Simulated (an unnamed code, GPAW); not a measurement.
**A 6-layer slab of Ti(0001): converging a work function**

How do cutoff, mesh, smearing and the dipole layer change the work function of a 6-layer slab of Ti(0001)?

Program: GPAW 26.7.0 and the unnamed code. Level of theory: unnamed-code plane waves; slab in vacuum with a dipole correction, relaxation, in the first sound run; inputs show where later runs differ. Results are calculated unless marked as measured.

### Step 1. Set-up

The cell holds 6 atoms: 6 Ti. Its edges and angles: a = 2.950 Å, b = 2.950 Å, c = 25.712 Å, α = 90.0°, β = 90.0°, γ = 60.0°. Vacuum lies along c.

### Step 2. Relaxing the atoms

The atoms are relaxed first, since the surface dipole, and with it the work function, follows the positions of the outer layers. The lowest 3 atoms are held at bulk positions and keep their forces.

Input file input.yaml:

```yaml
crystal:
  lattice:
    - [2.95, 0.0, 0.0]
    - [1.475, 2.5547749412, 0.0]
    - [0.0, 0.0, 25.7115]
  atoms:
    - { symbol: Ti, position: [0.6666666667, 0.6666666667, 0.2722517162] }
    - { symbol: Ti, position: [0.0, 0.0, 0.3633510297] }
    - { symbol: Ti, position: [0.6666666667, 0.6666666667, 0.4544503432] }
    - { symbol: Ti, position: [0.0, 0.0, 0.5455496568] }
    - { symbol: Ti, position: [0.6666666667, 0.6666666667, 0.6366489703] }
    - { symbol: Ti, position: [0.0, 0.0, 0.7277482838] }
kpoints:
  mp_grid: { grid: [12, 12, 1] }
hamiltonian:
  xc: pbe
scf:
  occupations: { method: fermi_dirac, width: 0.1 }
efield:
  axis: 3
  dipole_correction: true
  ramp_width: 0.05
relax:
  f_tol: 0.02
  max_steps: 60
  constraints: [{ sites: [0, 1, 2] }]
output:
  write_potential: true
  write_density: true
  volumetric_format: npy
```

Command:

```sh
> dft run input.yaml --threads 4 --pin off --max-ram 8192MiB --backend cpu --events-out ev --progress --plain --runs-dir out
```

Numbers of over 12 decimals in the logs are rounded to 6 here.

Output:

```text
Engine: dft, x86_64-unknown-linux-gnu
Pseudopotentials: kind: paw
Pseudopotential: Ti, paw, valence charge 12, recommended cutoff 420 eV (normal), Ti.paw
Functional definition: PBE
  parameter kappa = 0.804
  parameter beta = 0.066725
  exchange = pbe_x(kappa = kappa, mu = beta*pi^2/3)
  correlation = pbe_c(beta = beta)
Crystal: 6 atoms, lattice volume = 193.777 Å³
Basis set: ecut = 420 eV, 3733 PW (Γ), exchange–correlation on 40×40×360 points (8 copies of the dense FFT grid, shifted against one another)
Bands: 44, of which v1, the nominal top of the filled ones, is band 36 counted from 1 (35 counted from 0)
Symmetry: 6 space group operations
k-points: 19 of 144 (time reversal used)
Non-local potential: Ti, projectors of the file, l = 0: 3, l = 1: 2, l = 2: 3, l = 3: 1
PAW form: soft (Blöchl's): semilocal exchange-correlation on the pseudo side does not see the compensation charge
PAW one-centre angular grid: Ti, 590 points (default); XC on 64 Gauss nodes
Initial density: superposition of atomic densities (neutral atoms: chi_scale 0, normalization atom), corrected by the library's trained network
Initial wavefunctions: pseudopotential atomic-orbital guess
Functional: x = pbe(κ = 0.804, μ = 0.219515), c = pbe(β = 0.066725)
SCF iter   1: F=—  HF=-14996.229592 eV  |F-HF|=—  |Δ(HF+E_count)|=         —  Δρ=1.09e-2  dr2=4.10e0  ethr=1.77e-3  p=0.000 e·Å  D=1.02e-13 V/Å  ΔV_dip=-0.00 eV  dr2_dipole=9.17e-10  V_vac-E_F(+/−)=4.16/4.15 eV  ⟨swp⟩=8.9  Hψ=3829  notcnv=0
efield: sawtooth ramp at fractional position 0.9750 (placed from the atoms, in the widest stretch of the axis that holds none; the zero of the levels goes with the place), width 0.0500; the density the first Hamiltonian is built on has a dipole p = 0.000 e·Å; the dipole correction subtracts the counter field D = 1.02e-13 V/Å, which shifts the + side's vacuum level by -0.00 eV against the − side's; the planar-averaged density in the ramp window peaks in size at 1.7e-4 e/Å³
preconditioner: auto → LDOS  [metal: Δε(μ)=0.024 eV  Ē_g=2.204 eV  σ=0.100 eV  W_gap=0.06  n_scr=18 (ndim 8)  ℏωp=13.1 eV  f_vac=0.396  D(μ)=11.13/eV (n_scr^D=128)  β→1.0]
SCF iter   2: F=—  HF=-14996.188538 eV  |F-HF|=—  |Δ(HF+E_count)|=   4.11e-2  Δρ=2.27e-3  dr2=1.06e-2  ethr=1.77e-3  p=-0.000 e·Å  D=-2.20e-5 V/Å  ΔV_dip=0.00 eV  dr2_dipole=5.58e-7  V_vac-E_F(+/−)=4.36/4.36 eV  ⟨swp⟩=1.1  Hψ=992  notcnv=0
SCF iter   3: F=—  HF=-14996.188715 eV  |F-HF|=—  |Δ(HF+E_count)|=   1.77e-4  Δρ=9.98e-4  dr2=4.36e-3  ethr=1.47e-5  p=-0.000 e·Å  D=-1.07e-5 V/Å  ΔV_dip=0.00 eV  dr2_dipole=1.56e-7  V_vac-E_F(+/−)=4.37/4.37 eV  ⟨swp⟩=3.5  Hψ=2036  notcnv=0
SCF iter   4: F=—  HF=-14996.188338 eV  |F-HF|=—  |Δ(HF+E_count)|=   3.77e-4  Δρ=2.44e-4  dr2=2.48e-4  ethr=6.05e-6  p=0.000 e·Å  D=1.88e-6 V/Å  ΔV_dip=-0.00 eV  dr2_dipole=1.87e-7  V_vac-E_F(+/−)=4.39/4.39 eV  ⟨swp⟩=2.6  Hψ=1282  notcnv=0
SCF iter   5: F=—  HF=-14996.188357 eV  |F-HF|=—  |Δ(HF+E_count)|=   1.87e-5  Δρ=1.18e-4  dr2=4.63e-5  ethr=3.44e-7  p=0.000 e·Å  D=1.02e-6 V/Å  ΔV_dip=-0.00 eV  dr2_dipole=2.01e-7  V_vac-E_F(+/−)=4.40/4.40 eV  ⟨swp⟩=2.4  Hψ=1352  notcnv=0
SCF iter   6: F=-14996.188356 eV  HF=-14996.188360 eV  |F-HF|=3.34e-6  |Δ(HF+E_count)|=   3.02e-6  Δρ=4.18e-5  dr2=7.51e-6  ethr=1.39e-8  p=0.000 e·Å  D=3.91e-6 V/Å  ΔV_dip=-0.00 eV  dr2_dipole=3.54e-9  V_vac-E_F(+/−)=4.40/4.40 eV  ⟨swp⟩=13.8  Hψ=8630  notcnv=0
SCF 1 converged in 6 iterations: F = -14996.188356 eV  dr2 = 7.51e-6
  greatest PAW one-centre occupation: 0.999 electrons in one spin orbital (limit 2), on the Ti atom at site 2 (counted from 0), in its partial waves of l = 0
relax step   1: F+E_penalty+E_count = -14996.18835644 eV  Δ(F+E_penalty+E_count) = +0.000e0 eV  max|allowed force component| = 5.402e-1 eV/Å  Δτ_max = 0.0000 Å  (6 SCF iters, dr2 threshold 1.00e-5 eV, accepted)
Initial density: handed on by an earlier stage of this run
Initial wavefunctions: those handed on with the density
SCF iter   1: F=—  HF=-14996.362053 eV  |F-HF|=—  |Δ(HF+E_count)|=         —  Δρ=1.43e-2  dr2=3.04e0  ethr=3.10e-3  p=0.000 e·Å  D=4.14e-6 V/Å  ΔV_dip=-0.00 eV  dr2_dipole=2.72e-1  V_vac-E_F(+/−)=4.43/4.43 eV  ⟨swp⟩=4.1  Hψ=1974  notcnv=0
efield: sawtooth ramp at fractional position 0.9750 (handed on by an earlier solve), width 0.0500; the density the first Hamiltonian is built on has a dipole p = 0.000 e·Å; the dipole correction subtracts the counter field D = 4.14e-6 V/Å, which shifts the + side's vacuum level by -0.00 eV against the − side's; the planar-averaged density in the ramp window peaks in size at 9.5e-6 e/Å³
preconditioner: auto → LDOS  [metal: Δε(μ)=0.014 eV  Ē_g=2.255 eV  σ=0.100 eV  W_gap=0.03  n_scr=18 (ndim 8)  ℏωp=13.1 eV  f_vac=0.403  D(μ)=9.54/eV (n_scr^D=102)  β→1.0]
SCF iter   2: F=—  HF=-14996.258565 eV  |F-HF|=—  |Δ(HF+E_count)|=   1.03e-1  Δρ=6.11e-3  dr2=4.29e-1  ethr=3.10e-3  p=0.018 e·Å  D=1.63e-2 V/Å  ΔV_dip=-0.42 eV  dr2_dipole=1.45e-1  V_vac-E_F(+/−)=4.00/4.42 eV  ⟨swp⟩=2.0  Hψ=1259  notcnv=0
SCF iter   3: F=—  HF=-14996.238083 eV  |F-HF|=—  |Δ(HF+E_count)|=   2.05e-2  Δρ=2.01e-3  dr2=4.74e-2  ethr=5.96e-4  p=0.007 e·Å  D=6.26e-3 V/Å  ΔV_dip=-0.16 eV  dr2_dipole=2.17e-2  V_vac-E_F(+/−)=4.25/4.41 eV  ⟨swp⟩=2.4  Hψ=1272  notcnv=0
SCF iter   4: F=—  HF=-14996.235113 eV  |F-HF|=—  |Δ(HF+E_count)|=   2.97e-3  Δρ=9.61e-4  dr2=5.34e-3  ethr=6.59e-5  p=0.006 e·Å  D=5.42e-3 V/Å  ΔV_dip=-0.14 eV  dr2_dipole=2.09e-3  V_vac-E_F(+/−)=4.27/4.41 eV  ⟨swp⟩=2.3  Hψ=1248  notcnv=0
SCF iter   5: F=—  HF=-14996.234815 eV  |F-HF|=—  |Δ(HF+E_count)|=   2.98e-4  Δρ=1.99e-4  dr2=4.07e-4  ethr=7.42e-6  p=0.004 e·Å  D=4.15e-3 V/Å  ΔV_dip=-0.11 eV  dr2_dipole=7.40e-5  V_vac-E_F(+/−)=4.30/4.41 eV  ⟨swp⟩=2.1  Hψ=1169  notcnv=0
SCF iter   6: F=—  HF=-14996.234830 eV  |F-HF|=—  |Δ(HF+E_count)|=   1.52e-5  Δρ=1.05e-4  dr2=9.00e-5  ethr=5.65e-7  p=0.004 e·Å  D=3.61e-3 V/Å  ΔV_dip=-0.09 eV  dr2_dipole=8.79e-6  V_vac-E_F(+/−)=4.31/4.41 eV  ⟨swp⟩=2.1  Hψ=1123  notcnv=0
SCF iter   7: F=-14996.234835 eV  HF=-14996.234843 eV  |F-HF|=8.37e-6  |Δ(HF+E_count)|=   1.28e-5  Δρ=5.44e-5  dr2=1.05e-5  ethr=2.53e-8  p=0.003 e·Å  D=2.71e-3 V/Å  ΔV_dip=-0.07 eV  dr2_dipole=1.29e-6  V_vac-E_F(+/−)=4.34/4.41 eV  ⟨swp⟩=12.0  Hψ=7934  notcnv=0
SCF 2 converged in 7 iterations: F = -14996.234835 eV  dr2 = 1.05e-5
relax step   2: F+E_penalty+E_count = -14996.23483487 eV  Δ(F+E_penalty+E_count) = -4.648e-2 eV  max|allowed force component| = 2.714e-1 eV/Å  Δτ_max = 0.1910 Å  (7 SCF iters, dr2 threshold 1.82e-5 eV, accepted)
[...]
preconditioner: auto → LDOS  [metal: Δε(μ)=0.015 eV  Ē_g=2.236 eV  σ=0.100 eV  W_gap=0.04  n_scr=18 (ndim 8)  ℏωp=13.1 eV  f_vac=0.400  D(μ)=10.28/eV (n_scr^D=114)  β→1.0]
SCF iter   2: F=—  HF=-14996.244119 eV  |F-HF|=—  |Δ(HF+E_count)|=   2.05e-2  Δρ=1.52e-3  dr2=1.32e-2  ethr=2.42e-3  p=0.002 e·Å  D=1.81e-3 V/Å  ΔV_dip=-0.05 eV  dr2_dipole=3.07e-4  V_vac-E_F(+/−)=4.36/4.41 eV  ⟨swp⟩=1.0  Hψ=836  notcnv=0
SCF iter   3: F=—  HF=-14996.244414 eV  |F-HF|=—  |Δ(HF+E_count)|=   2.94e-4  Δρ=7.26e-4  dr2=4.06e-3  ethr=1.84e-5  p=0.002 e·Å  D=2.07e-3 V/Å  ΔV_dip=-0.05 eV  dr2_dipole=1.73e-5  V_vac-E_F(+/−)=4.35/4.41 eV  ⟨swp⟩=2.5  Hψ=1468  notcnv=0
SCF iter   4: F=—  HF=-14996.243924 eV  |F-HF|=—  |Δ(HF+E_count)|=   4.89e-4  Δρ=1.47e-4  dr2=1.12e-4  ethr=5.64e-6  p=0.002 e·Å  D=1.65e-3 V/Å  ΔV_dip=-0.04 eV  dr2_dipole=1.04e-5  V_vac-E_F(+/−)=4.36/4.41 eV  ⟨swp⟩=2.6  Hψ=1520  notcnv=0
SCF iter   5: F=—  HF=-14996.243923 eV  |F-HF|=—  |Δ(HF+E_count)|=   1.63e-6  Δρ=4.74e-5  dr2=1.18e-5  ethr=1.55e-7  p=0.002 e·Å  D=1.52e-3 V/Å  ΔV_dip=-0.04 eV  dr2_dipole=1.12e-6  V_vac-E_F(+/−)=4.37/4.41 eV  ⟨swp⟩=2.7  Hψ=1353  notcnv=0
SCF iter   6: F=-14996.243925 eV  HF=-14996.243925 eV  |F-HF|=4.36e-7  |Δ(HF+E_count)|=   2.51e-6  Δρ=2.22e-5  dr2=1.60e-6  ethr=6.39e-9  p=0.002 e·Å  D=1.45e-3 V/Å  ΔV_dip=-0.04 eV  dr2_dipole=7.11e-8  V_vac-E_F(+/−)=4.37/4.41 eV  ⟨swp⟩=12.4  Hψ=7938  notcnv=0
SCF 3 converged in 6 iterations: F = -14996.243925 eV  dr2 = 1.60e-6
  Residual-converged pass: ⟨swp⟩=1.1  Hψ=914  notcnv=0  max |occ|·‖R‖ = 7.1e-9 eV (tolerance 1.0e-8 eV)  dr2=1.60e-6  dr2_onsite=8.00e-8  max |Δocc| = 4.3e-11
relax step   3: F+E_penalty+E_count = -14996.24392470 eV  Δ(F+E_penalty+E_count) = -9.090e-3 eV  max|allowed force component| = 2.548e-2 eV/Å  Δτ_max = 0.0500 Å  (6 SCF iters, dr2 threshold 4.60e-6 eV, accepted)
SCF iter   1: F=—  HF=-14996.244848 eV  |F-HF|=—  |Δ(HF+E_count)|=         —  Δρ=1.83e-3  dr2=1.24e-1  ethr=2.33e-3  p=0.002 e·Å  D=1.45e-3 V/Å  ΔV_dip=-0.04 eV  dr2_dipole=4.60e-2  V_vac-E_F(+/−)=4.37/4.41 eV  ⟨swp⟩=1.5  Hψ=1158  notcnv=0
efield: sawtooth ramp at fractional position 0.9750 (handed on by an earlier solve), width 0.0500; the density the first Hamiltonian is built on has a dipole p = 0.002 e·Å; the dipole correction subtracts the counter field D = 1.45e-3 V/Å, which shifts the + side's vacuum level by -0.04 eV against the − side's; the planar-averaged density in the ramp window peaks in size at 1.0e-5 e/Å³
preconditioner: auto → LDOS  [metal: Δε(μ)=0.021 eV  Ē_g=2.230 eV  σ=0.100 eV  W_gap=0.05  n_scr=18 (ndim 8)  ℏωp=13.1 eV  f_vac=0.400  D(μ)=9.86/eV (n_scr^D=114)  β→1.0]
SCF iter   2: F=—  HF=-14996.244122 eV  |F-HF|=—  |Δ(HF+E_count)|=   7.26e-4  Δρ=4.38e-4  dr2=2.25e-3  ethr=1.73e-4  p=0.001 e·Å  D=9.94e-4 V/Å  ΔV_dip=-0.03 eV  dr2_dipole=2.36e-4  V_vac-E_F(+/−)=4.38/4.41 eV  ⟨swp⟩=1.1  Hψ=990  notcnv=0
SCF iter   3: F=—  HF=-14996.244129 eV  |F-HF|=—  |Δ(HF+E_count)|=   6.34e-6  Δρ=2.28e-4  dr2=3.53e-4  ethr=3.12e-6  p=0.001 e·Å  D=1.26e-3 V/Å  ΔV_dip=-0.03 eV  dr2_dipole=1.12e-5  V_vac-E_F(+/−)=4.38/4.41 eV  ⟨swp⟩=2.1  Hψ=1018  notcnv=0
SCF iter   4: F=—  HF=-14996.244101 eV  |F-HF|=—  |Δ(HF+E_count)|=   2.73e-5  Δρ=5.56e-5  dr2=4.31e-5  ethr=4.90e-7  p=0.001 e·Å  D=1.28e-3 V/Å  ΔV_dip=-0.03 eV  dr2_dipole=6.74e-7  V_vac-E_F(+/−)=4.37/4.41 eV  ⟨swp⟩=2.0  Hψ=1048  notcnv=0
SCF iter   5: F=—  HF=-14996.244129 eV  |F-HF|=—  |Δ(HF+E_count)|=   2.74e-5  Δρ=2.06e-5  dr2=6.38e-6  ethr=5.99e-8  p=0.001 e·Å  D=1.31e-3 V/Å  ΔV_dip=-0.03 eV  dr2_dipole=9.20e-7  V_vac-E_F(+/−)=4.37/4.41 eV  ⟨swp⟩=1.9  Hψ=985  notcnv=0
SCF iter   6: F=—  HF=-14996.244129 eV  |F-HF|=—  |Δ(HF+E_count)|=   4.33e-8  Δρ=5.49e-6  dr2=1.84e-7  ethr=8.86e-9  p=0.001 e·Å  D=1.34e-3 V/Å  ΔV_dip=-0.03 eV  dr2_dipole=1.03e-8  V_vac-E_F(+/−)=4.37/4.41 eV  ⟨swp⟩=2.0  Hψ=1022  notcnv=0
SCF iter   7: F=-14996.244129 eV  HF=-14996.244129 eV  |F-HF|=1.23e-8  |Δ(HF+E_count)|=   9.72e-9  Δρ=1.68e-6  dr2=1.94e-8  ethr=1.39e-10  p=0.001 e·Å  D=1.37e-3 V/Å  ΔV_dip=-0.04 eV  dr2_dipole=6.24e-10  V_vac-E_F(+/−)=4.37/4.41 eV  ⟨swp⟩=11.1  Hψ=6009  notcnv=0
SCF 4 converged in 7 iterations: F = -14996.244129 eV  dr2 = 1.94e-8
relax step   4: F+E_penalty+E_count = -14996.24412858 eV  Δ(F+E_penalty+E_count) = -2.039e-4 eV  max|allowed force component| = 2.523e-3 eV/Å  Δτ_max = 0.0149 Å  (7 SCF iters, accepted)
NSCF: frozen V_eff on 19 k-points
the band table was solved once a step of the walk had ended and its energy, with any forces and stress, was formed, with the checks that follow a solve (4095 applications of the Hamiltonian). They found nothing against the state; the energy, forces and stress were not computed again (output.eigenvalues in the input reference)
WARN: The output density's exchange-correlation potential varies sharply where the density is thin. Do not read a vacuum level from v_tot or v_xc, or from such a field of the output density. On a cell that repeats whose density bears no net charge and no dipole along the vacuum's axis use v_es (v_loc + v_h of the components); under efield.dipole_correction with no amplitude use v_es + v_field, which holds any externa [...]
SCF converged after 7 iterations
Free energy (F): -14996.244129 eV
Harris-Foulkes:  -14996.244129 eV  (|F-HF|=1.23e-8)
Internal energy: -14995.915757 eV  (E = F + TS)
E sigma→0 (E₀):  -14996.079943 eV
Entropy (-TS):   -0.328372 eV (-54.729 meV/atom)
Fermi energy:    5.301283 eV
Dipole field:    D = 0.001339 V/Å  (p = 0.001434 e·Å, saw-weighted, corrected)
Work function:   Φ+ = 4.3729 eV   Φ− = 4.4073 eV
Levels:          The Fermi level and band energies are counted from a zero that moves with the ramp; work functions are not
--- Per-component energies (eV) ---
  E_band       = -1524.452673
  E_kinetic    = 1630.429747
  E_local      = -62458.433123  (includes V_loc(G=0)·N_el)
  E_nonlocal   = 50.424805
  E_hartree    = 30503.379517
  E_xc         = -581.876673
  E_vxc        = -727.645418  (∫ρ·V_xc dr)
  E_paw        = -6285.918609  (= ΣΔE_a)
  E_vpaw       = -1025.985350  (= ΣTr[D̂ρ^β])
  E_aug_tail   = 0.000720  (compensation charges beyond the density's cutoff)
  E_efield     = 0.000001  (sawtooth field / dipole correction)
  E_vefield    = 0.003368  (∫n·V_field dr)
  E_ewald      = 22146.077858
  E_smearing   = -0.328372  (= −TS)
  E_closure    = -0.000000  (closes the sum)
  Σ components = -14996.244129   (vs F -14996.244129, Δ=0.00e0)
--- Forces (eV/Å), atoms counted from 1 ---
  atom   1  Ti     0.00000000     0.00000000     0.54260446
  atom   2  Ti    -0.00000000    -0.00000000    -0.55528069
  atom   3  Ti     0.00000000     0.00000000     0.01493154
  atom   4  Ti    -0.00000000    -0.00000000     0.00234920
  atom   5  Ti    -0.00000000     0.00000000    -0.00207175
  atom   6  Ti     0.00000000    -0.00000000    -0.00252335
  max |Σ_I F_I| component: 9.42e-6 eV/Å
--- Band table (eV; the first three rows and the last of 19) ---
  k-point 0: bands = [... 32 lower, 5.5698, 5.6506, 5.8868, 5.9261, 5.9261, 5.9604, 5.9604, 6.0509, ... 4 higher]
  k-point 1: bands = [... 32 lower, 5.3973, 5.5413, 5.6149, 5.7995, 5.8516, 5.8760, 6.0266, 6.0503, ... 4 higher]
  k-point 2: bands = [... 32 lower, 5.0605, 5.1532, 5.3525, 5.4743, 5.5224, 5.6945, 5.9568, 6.0186, ... 4 higher]
  k-point 18: bands = [... 32 lower, 4.1578, 4.5218, 4.6204, 5.1656, 5.1749, 5.4064, 5.4095, 5.4097, ... 4 higher]
--- Relaxed structure (4 steps of the walk, 4 accepted, 0 SCFs on fresh bases) ---
  F+E_penalty+E_count = -14996.24412858 eV   max|allowed force component| = 2.523e-3 eV/Å
  atoms:
    - { symbol: Ti, position: [0.666667, 0.666667, 0.272252] }
    - { symbol: Ti, position: [0.0, 0.0, 0.363351] }
    - { symbol: Ti, position: [0.666667, 0.666667, 0.454450] }
    - { symbol: Ti, position: [0, 0, 0.544028] }
    - { symbol: Ti, position: [0.666667, 0.666667, 0.636759] }
    - { symbol: Ti, position: [0, 0, 0.721012] }
```

Run time: 13 s. Hardware: 4 threads of Intel Xeon Platinum 8488C (Sapphire Rapids), shared host; peak memory 0.59 GiB.

The steps of the relaxation:

| step | energy less that of the first step (eV) | largest force component (eV/Å) |
| --- | --- | --- |
| 1 | 0.0000 | 0.5402 |
| 2 | -0.0465 | 0.2714 |
| 3 | -0.0556 | 0.0255 |
| 4 | -0.0558 | 0.0025 |

Forces are held to the 6 operations that the run works with; a distortion that breaks them can't arise in this run.

The atoms that moved most (Å):

| atom | dx | dy | dz | length |
| --- | --- | --- | --- | --- |
| Ti6 | 0.000 | 0.000 | -0.173 | 0.173 |
| Ti4 | 0.000 | 0.000 | -0.039 | 0.039 |

The relaxed structure:

```
Ti
1.0
     2.95000    0.00000    0.00000
     1.47500    2.55477    0.00000
     0.00000    0.00000   25.71150
Ti
6
Direct
  0.66667 0.66667 0.27225
  0.00000 0.00000 0.36335
  0.66667 0.66667 0.45445
  0.00000 0.00000 0.54403
  0.66667 0.66667 0.63676
  0.00000 0.00000 0.72101
```

This step gave:

```
free energy             : -14996.2441 eV
smearing term TS        : 0.3284 eV
symmetry operations     : 6
upper work function     : 4.373 eV
lower work function     : 4.407 eV
dipole along the normal : 0.001434 e·Å
dipole field            : 0.001339 V/Å
vacuum level above      : 9.674 eV
vacuum level below      : 9.709 eV
```

The electrostatic potential energy of an electron (with the applied field's), less the Fermi level, planar mean oscillates, so the rows of the table below give means over windows of 2.29 Å about each position, cut where the curve ends. Its maxima inside the range that stand out by 2 % of the span (Å: eV): 8.1: -0.185, 10.6: -0.420, 12.9: -0.653, 15.1: -0.198, 17.4: -1.36. Its minima: 7.0: -12.8, 9.3: -12.5, 11.7: -12.5, 14.0: -12.5, 16.4: -12.5, 18.6: -12.7.

Table of electrostatic potential energy of an electron (with the applied field's), less the Fermi level, planar mean by z; means over each step:

```csv
z (Å),"electrostatic potential energy of an electron (with the applied field's), less the Fermi level, planar mean (eV)"
1.15,4.41
3.44,4.36
5.72,-1.11
8.02,-6.46
10.30,-6.55
12.59,-6.80
14.88,-6.34
17.18,-7.50
19.46,-3.64
21.75,4.26
24.04,4.37
```

The valence density, planar mean oscillates, so the rows of the table below give means over windows of 2.29 Å about each position, cut where the curve ends. Its maxima inside the range that stand out by 2 % of the span (Å: e/Å³): 7.0: 1.50, 9.3: 1.48, 11.7: 1.50, 14.0: 1.50, 16.4: 1.48, 18.6: 1.50. Its minima: 8.1: 0.191, 10.6: 0.190, 12.9: 0.194, 15.1: 0.181, 17.4: 0.227.

The valence density, planar mean by z; means over each step:

z (Å), valence density, planar mean (e/Å³) and a bar:
```
     1.15       0.00 
     3.44       0.00 
     5.72       0.26 ##########
     8.02       0.67 ##########################
    10.30       0.67 ##########################
    12.59       0.69 ###########################
    14.88       0.65 ##########################
    17.18       0.76 ##############################
    19.46       0.48 ###################
    21.75       0.00 
    24.04       0.00
```

The relaxation lowered the energy of the cell by 0.0558 eV.

(Continued in part 2 of 3.)

[Logs are printed without paths, hosts, clocks, repeated set-up lines and the standing remarks that a program may print on its own settings, such as how far it seeks lower states.]

[Hosts, paths, dates, database ids (printed as entryN), source tags and the programs' standing remarks are cut or masked in the printed files.]
